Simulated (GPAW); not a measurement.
# Screening of a field by 1T-IrO2 monolayer, part 2 of 2

Aim: the dipole that a field along the normal induces in 1T-IrO2 monolayer.

GPAW 26.7.0; GPAW, PAW setups; layer in a repeated cell with vacuum, relaxation of atoms and in-plane cell (the session's first sound run).

So far, upper work function (eV): step 3 (plane waves, PBE) 6.33.

## 5. Field on

Level of this step: GPAW, PAW setups; slab in vacuum (GPAW).

File run.py:

```python
import json
import numpy as np
from ase import Atoms
from gpaw import GPAW, PW
from gpaw.external import ConstantElectricField

slab = Atoms(
    ['O', 'Ir', 'O'],
    positions=[
        [1.55379, 0.89708, 8.00000],
        [0.00000, 0.00000, 8.91888],
        [-0.00000, 1.79417, 9.83775]],
    cell=[[3.10759, -0.0, 0.0], [-1.55379, 2.69125, 0.0], [0.0, 0.0, 17.8378]],
    pbc=[True, True, False])

slab.calc = GPAW(mode=PW(500), xc='PBE', kpts={'size': (12, 12, 1), 'gamma': True},
                 occupations={'name': 'fermi-dirac', 'width': 0.05}, nbands='160%',
                 convergence={'density': 1e-05}, maxiter=200,
                 poissonsolver={'dipolelayer': 'xy'},
                 external=ConstantElectricField(-0.1, [0, 0, 1]),
                 symmetry={'tolerance': 1e-3}, txt='slab.txt')
result = {}
energy = slab.get_potential_energy()
fermi = slab.calc.get_fermi_level()
v = slab.calc.get_electrostatic_potential().mean((0, 1)) - fermi
n = slab.calc.get_pseudo_density().mean((0, 1))
L = slab.cell[2, 2]
z = np.arange(len(v)) * L / len(v)
low, high = slab.positions[:, 2].min(), slab.positions[:, 2].max()
below, above = np.interp([low - 5.8, high + 5.8], z, v)
slopes = [np.interp(x, z, np.gradient(v, z)) for x in (low - 5.8, high + 5.8)]
eps = np.array([[slab.calc.get_eigenvalues(k, s) for k in range(len(slab.calc.get_ibz_k_points()))]
                for s in range(slab.calc.get_number_of_spins())]) - fermi
top, bottom = eps[eps < 0].max(), eps[eps > 0].min()
dipole = slab.get_dipole_moment()[2]
print(f'energy {energy:.4f} eV, Fermi level {fermi:.4f} eV, dipole {dipole:.5f} e A')
print(f'potential 5.8 A off the faces, from the Fermi level: lower {below:.4f} eV, upper {above:.4f} eV')
print(f'slope of the potential there: lower {slopes[0]:.5f}, upper {slopes[1]:.5f} eV/A')
print(f'nearest levels on the mesh: {top:.4f} and {bottom:.4f} eV')
print('magnetic moment', round(slab.get_magnetic_moment(), 3))
result.update(energy=energy, fermi=fermi, dipole=dipole, below=below, above=above, slopes=slopes, edges=[top, bottom],
              z=z.tolist(), v=v.tolist(), n=n.tolist(), positions=slab.positions.tolist(),
              forces=slab.get_forces(apply_constraint=False).tolist(), moments=slab.get_magnetic_moments().tolist())
json.dump(result, open('result.json', 'w'))
```

The run is started by

```console
$ OMP_NUM_THREADS=1 OPENBLAS_NUM_THREADS=1 python run.py
```

The program printed:

```text
energy -20.6461 eV, Fermi level -3.1814 eV, dipole -0.01369 e A
potential 5.8 A off the faces, from the Fermi level: lower 6.1797 eV, upper 6.4759 eV
slope of the potential there: lower -0.00095, upper 0.00091 eV/A
nearest levels on the mesh: -0.0160 and 0.1151 eV
magnetic moment 0.0
```

The job ended after 1.7 min (1 thread of Intel Xeon at 2.60GHz (Ice Lake), shared host; peak memory 0.35 GiB).

This step gave:

| Item | Value |
| --- | --- |
| dipole along the normal | -0.01369 e·Å |
| levels nearest the Fermi level on the mesh | -0.01602, 0.1151 eV from the Fermi level |
| potential below the slab, the applied field's own ramp left out | 6.180 eV from the Fermi level |
| potential above the slab, the applied field's own ramp left out | 6.476 eV from the Fermi level |

Table of electrostatic potential energy of an electron (without an applied field's), less the Fermi level, planar mean by z:

z (Å), electrostatic potential energy of an electron (without an applied field's), less the Fermi level, planar mean (eV) and a bar from the least value:
```
        0        6.3 ##############################
        1        6.2 ##############################
        2        6.2 ##############################
        3        6.2 ##############################
        4        6.2 ##############################
        5        6.2 ##############################
        6        6.2 ##############################
        7        5.5 #############################
        8      -12.2 ###########
        9      -23.5 
       10       -7.5 ################
       11        6.1 ##############################
       12        6.5 ##############################
       13        6.5 ##############################
       14        6.5 ##############################
       15        6.5 ##############################
       16        6.5 ##############################
       17        6.5 ##############################
```

Force by atom:

```
atom  x (eV/Å)  y (eV/Å)  z (eV/Å)    size
  O1    0.0000    0.0000    0.0368  0.0368
 Ir2   -0.0002    0.0000   -0.0528  0.0528
  O3    0.0001    0.0000    0.0162  0.0162
```

The dipole is now -0.0137 e Å, against -3.9e-4 in the run without a field.

## 6. Field on

run.py: that of step 5 with these lines changed.

```diff
@@ -19,3 +19,3 @@
                  poissonsolver={'dipolelayer': 'xy'},
-                 external=ConstantElectricField(-0.1, [0, 0, 1]),
+                 external=ConstantElectricField(-0.05, [0, 0, 1]),
                  symmetry={'tolerance': 1e-3}, txt='slab.txt')
```

The program printed:

```text
energy -20.6456 eV, Fermi level -3.1812 eV, dipole -0.00684 e A
potential 5.8 A off the faces, from the Fermi level: lower 6.2535 eV, upper 6.4016 eV
slope of the potential there: lower -0.00094, upper 0.00092 eV/A
nearest levels on the mesh: -0.0168 and 0.1151 eV
magnetic moment 0.0
```

Wall time 1.7 min (1 thread); peak memory 0.36 GiB.

The electrostatic potential energy of an electron (without an applied field's), less the Fermi level, planar mean by z:

```
z (Å)  electrostatic potential energy of an electron (without an applied field's), less the Fermi level, planar mean (eV)
  0.0                                                                                                                6.33
  0.5                                                                                                                6.25
  1.0                                                                                                                6.25
  1.5                                                                                                                6.25
  2.0                                                                                                                6.25
  2.5                                                                                                                6.25
  3.0                                                                                                                6.25
  3.5                                                                                                                6.25
  4.0                                                                                                                6.25
  4.5                                                                                                                6.25
  5.0                                                                                                                6.25
  5.5                                                                                                                6.25
  6.0                                                                                                                6.23
  6.5                                                                                                                6.14
  7.0                                                                                                                5.59
  7.5                                                                                                                1.83
  8.0                                                                                                               -12.1
  8.5                                                                                                               -16.2
  9.0                                                                                                               -23.5
  9.5                                                                                                               -13.4
 10.0                                                                                                               -7.58
 10.5                                                                                                                4.02
 11.0                                                                                                                6.03
 11.5                                                                                                                6.34
 12.0                                                                                                                6.39
 12.5                                                                                                                6.40
 13.0                                                                                                                6.40
 13.5                                                                                                                6.40
 14.0                                                                                                                6.40
 14.5                                                                                                                6.40
 15.0                                                                                                                6.40
 15.5                                                                                                                6.40
 16.0                                                                                                                6.40
 16.5                                                                                                                6.40
 17.0                                                                                                                6.40
 17.5                                                                                                                6.39
```

## 7. In a field

run.py: that of step 6 with these lines changed.

```diff
@@ -19,3 +19,3 @@
                  poissonsolver={'dipolelayer': 'xy'},
-                 external=ConstantElectricField(-0.05, [0, 0, 1]),
+                 external=ConstantElectricField(0.05, [0, 0, 1]),
                  symmetry={'tolerance': 1e-3}, txt='slab.txt')
```

The program printed:

```text
energy -20.6456 eV, Fermi level -3.1812 eV, dipole 0.00685 e A
potential 5.8 A off the faces, from the Fermi level: lower 6.4017 eV, upper 6.2535 eV
slope of the potential there: lower -0.00092, upper 0.00094 eV/A
nearest levels on the mesh: -0.0168 and 0.1151 eV
magnetic moment 0.0
```

The job ended after 1.7 min (1 thread; peak memory 0.35 GiB).

## 8. In a field

run.py: that of step 7 with these lines changed.

```diff
@@ -19,3 +19,3 @@
                  poissonsolver={'dipolelayer': 'xy'},
-                 external=ConstantElectricField(0.05, [0, 0, 1]),
+                 external=ConstantElectricField(0.1, [0, 0, 1]),
                  symmetry={'tolerance': 1e-3}, txt='slab.txt')
```

The program printed:

```text
energy -20.6461 eV, Fermi level -3.1814 eV, dipole 0.01370 e A
potential 5.8 A off the faces, from the Fermi level: lower 6.4760 eV, upper 6.1796 eV
slope of the potential there: lower -0.00091, upper 0.00095 eV/A
nearest levels on the mesh: -0.0160 and 0.1151 eV
magnetic moment 0.0
```

Run time: 100 s. Hardware: 1 thread; peak memory 0.35 GiB.

The dipole is now 0.0137 e Å, against -3.9e-4 in the run without a field.

## 9. In a field

run.py: that of step 8 with these lines changed.

```diff
@@ -19,3 +19,3 @@
                  poissonsolver={'dipolelayer': 'xy'},
-                 external=ConstantElectricField(0.1, [0, 0, 1]),
+                 external=ConstantElectricField(0.2, [0, 0, 1]),
                  symmetry={'tolerance': 1e-3}, txt='slab.txt')
```

The program printed:

```text
energy -20.6482 eV, Fermi level -3.1820 eV, dipole 0.02739 e A
potential 5.8 A off the faces, from the Fermi level: lower 6.6250 eV, upper 6.0323 eV
slope of the potential there: lower -0.00089, upper 0.00097 eV/A
nearest levels on the mesh: -0.0132 and 0.1151 eV
magnetic moment 0.0
```

Wall time 100 s (1 thread); peak memory 0.35 GiB.

Table of electrostatic potential energy of an electron (without an applied field's), less the Fermi level, planar mean by z:

```
z (Å)  electrostatic potential energy of an electron (without an applied field's), less the Fermi level, planar mean (eV)
    0                                                                                                                6.33
    1                                                                                                                6.63
    2                                                                                                                6.62
    3                                                                                                                6.62
    4                                                                                                                6.62
    5                                                                                                                6.62
    6                                                                                                                6.60
    7                                                                                                                5.93
    8                                                                                                               -11.9
    9                                                                                                               -23.5
   10                                                                                                               -7.82
   11                                                                                                                5.67
   12                                                                                                                6.02
   13                                                                                                                6.03
   14                                                                                                                6.03
   15                                                                                                                6.03
   16                                                                                                                6.03
   17                                                                                                                6.03
```

The dipole is now 0.0274 e Å, against -3.9e-4 in the run without a field.

## 10. In a field

run.py: that of step 9 with these lines changed.

```diff
@@ -19,3 +19,3 @@
                  poissonsolver={'dipolelayer': 'xy'},
-                 external=ConstantElectricField(0.2, [0, 0, 1]),
+                 external=ConstantElectricField(0.3, [0, 0, 1]),
                  symmetry={'tolerance': 1e-3}, txt='slab.txt')
```

The program printed:

```text
energy -20.6516 eV, Fermi level -3.1831 eV, dipole 0.04110 e A
potential 5.8 A off the faces, from the Fermi level: lower 6.7746 eV, upper 5.8854 eV
slope of the potential there: lower -0.00087, upper 0.00099 eV/A
nearest levels on the mesh: -0.0104 and 0.1151 eV
magnetic moment 0.0
```

It took 98 s on 1 thread; peak memory 0.35 GiB.

The dipole is now 0.0411 e Å, against -3.9e-4 in the run without a field.

## 11. The series

The members are put on one axis.

This step: induced dipole against applied field (GPAW 26.7.0).

Dipole along the normal against field:

```
field (V/Å)  dipole along the normal (e·Å)
     -0.200                        -0.0274
     -0.100                        -0.0137
     -0.050                       -0.00684
      0.000                        -3.9e-4
      0.050                        0.00685
      0.100                         0.0137
      0.200                         0.0274
      0.300                         0.0411
```

## 12. A changed run

One more run, with changed settings.

This step: GPAW, PAW setups; slab in vacuum (GPAW 26.7.0).

run.py: that of step 10 with these lines changed.

```diff
@@ -4,3 +4,2 @@
 from gpaw import GPAW, PW
-from gpaw.external import ConstantElectricField
 
@@ -15,7 +14,6 @@
 
-slab.calc = GPAW(mode=PW(500), xc='PBE', kpts={'size': (12, 12, 1), 'gamma': True},
+slab.calc = GPAW(mode=PW(500), xc='PBE', kpts={'size': (1, 1, 1), 'gamma': True},
                  occupations={'name': 'fermi-dirac', 'width': 0.05}, nbands='160%',
-                 convergence={'density': 1e-05}, maxiter=200,
+                 convergence={'density': 1e-05}, maxiter=75,
                  poissonsolver={'dipolelayer': 'xy'},
-                 external=ConstantElectricField(0.3, [0, 0, 1]),
                  symmetry={'tolerance': 1e-3}, txt='slab.txt')
```

The program printed:

```text
energy -22.4619 eV, Fermi level -2.6527 eV, dipole -0.00039 e A
potential 5.8 A off the faces, from the Fermi level: lower 5.8027 eV, upper 5.8119 eV
slope of the potential there: lower -0.00091, upper 0.00091 eV/A
nearest levels on the mesh: -0.0000 and 3.9530 eV
magnetic moment 0.0
```

Wall time 4.5 s (1 thread); peak memory 0.17 GiB.

The run finished. A setting was moved off its sound value on purpose, so it serves as a test and not as the result.

The fault put into the input: one k-point (kpts = [1, 1]).

The two runs compared:

```
                quantity  this run  sound run  difference
upper work function (eV)    5.8119     6.3322      -0.520
lower work function (eV)    5.8027     6.3229      -0.520
```

The two runs differ clearly in the lower work function: 5.80 eV against 6.32 eV.

## 13. Summary of results

- work function, upper and lower face: 6.332 and 6.323 eV
- dipole along the normal: -3.9e-4 e Å
- induced dipole per field: 0.137 e Å per V/Å
- out-of-plane polarisability per area, α/(ε0 A): 2.96 Å

What this shows: The field induces 0.137 e Å per V/Å, a polarisable thickness α/(ε0 A) of 2.96 Å beside 1.84 Å between the outermost nuclei. A perfect conductor would give the distance between its two image planes; a dielectric of thickness t gives t(1 - 1/ε). The induced dipole is linear in the field over this range. The starting lattice was a guess from atomic radii; the relaxation moved it by 11 %. The small printed dipole stands for a step of 8.4 meV from the lower to the upper face, and the probes find 9.2 meV; values this small are near the numerical noise of both. The cell holds an odd number of electrons, so without spin polarisation it must come out metallic and without a moment, whatever its true state. The layer's cell and atoms come from the relaxation; spin-orbit coupling and temperature are left out.

[Logs are printed without paths, hosts, clocks, repeated set-up lines and the standing remarks that a program may print on its own settings, such as how far it seeks lower states.]

[Hosts, paths, dates, database ids (printed as entryN), source tags and the programs' standing remarks are cut or masked in the printed files.]
